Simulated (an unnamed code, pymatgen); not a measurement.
**What cell gives these lines?**

Radiation: Cu Kα (mean) X-rays, λ = 1.54184 Å. One phase. Its formula is Sn2As3Ru2.

Simulated with pymatgen: kinematic powder X-ray diffraction, neutral independent atoms without anomalous dispersion, Lorentz-polarisation factor of an unpolarised beam without monochromator; isotropic B of 0.6 Å² (Sn), 0.54 Å² (Ru) and 0.53 Å² (As). The library's third form-factor coefficient of Sn was corrected from 2.118 to 2.78. In this Laue class inequivalent planes fall at the same angle; a line is named by one strong member, which may differ between radiations. Listed are lines of intensity 0.1 or more between 5° and 75°, the first 20.

| 2θ (°) | I |
| --- | --- |
| 7.893 | 26.3 |
| 15.823 | 6.3 |
| 23.831 | 0.7 |
| 27.221 | 0.9 |
| 27.614 | 1.3 |
| 29.137 | 22.3 |
| 30.233 | 4.1 |
| 31.958 | 2.1 |
| 32.995 | 100.0 |
| 34.620 | 3.0 |
| 38.275 | 20.5 |
| 40.255 | 3.7 |
| 40.276 | 34.0 |
| 44.568 | 5.8 |
| 46.843 | 4.8 |
| 47.864 | 53.2 |
| 48.592 | 1.7 |
| 48.778 | 5.6 |
| 50.728 | 1.6 |
| 51.622 | 3.9 |

Q: What are the crystal system, the lattice parameters and the possible space groups?

A cell with hexagonal axes accounts for every line: 1/d² = 4(h² + hk + k²)/(3a²) + l²/c². Least squares over the listed lines gives 4/(3a²) = 0.092292 and 1/c² = 0.000886 Å⁻².

```
2θ (°)  1/d² obs     hkl  1/d² calc
 7.893   0.00797     003    0.00797
15.823   0.03188     006    0.03188
23.831   0.07173     009    0.07173
27.221   0.09318     101    0.09318
27.614   0.09583     012    0.09583
29.137   0.10646     104    0.10646
30.233   0.11443     015    0.11443
31.958   0.12751  0 0 12    0.12751
32.995   0.13569     107    0.13568
34.620   0.14896     018    0.14896
38.275   0.18084  1 0 10    0.18084
40.255   0.19924  0 0 15    0.19924
40.276   0.19944  0 1 11    0.19944
44.568   0.24194  1 0 13    0.24194
46.843   0.26585  0 1 14    0.26585
47.864   0.27688     110    0.27688
48.592   0.28485     113    0.28485
48.778   0.28690  0 0 18    0.28690
50.728   0.30876     116    0.30876
51.622   0.31898  1 0 16    0.31898
```

Cell: a = 3.8009 Å, c = 33.6050 Å; volume 420.4 Å³.

All indices obey -h+k+l=3n, so the lattice is rhombohedrally centred (R). The space group sets no further condition on zones or rows. Absences alone leave R3, R-3, R32, R3m and R-3m; intensities must choose among them.

In the model, 3 formula units of Sn2As3Ru2 fill the cell, 20.0 Å³ a site, density 7.87 g/cm³.

The pattern was computed from this structure, Sn₂As₃Ru₂, R-3m (no. 166):

```csv
site,atom,x,y,z
6c,Sn,1/3,2/3,0.8000
6c,Ru,1/3,2/3,0.9700
6c,As,2/3,1/3,0.7409
3a,As,0,0,0
```

A made-up structure: cell and coordinates come from a r2SCAN relaxation of a made-up starting structure.

Run times and hardware (Sn2As3Ru2), all on 4 threads of Intel Xeon 6975P-C (Granite Rapids), shared host:

| program | run | level | atoms | k-mesh | cutoff | wall time |
| --- | --- | --- | --- | --- | --- | --- |
| pymatgen | X-ray powder pattern | – | – | – | – | 1.3 s |
| unnamed code | cell relaxation | r2SCAN | 7 | 8×8×8 | 500 eV | 77 s |

[Logs are printed without paths, hosts, clocks, repeated set-up lines and the standing remarks that a program may print on its own settings, such as how far it seeks lower states.]

[A formula made up here can match a known compound.]
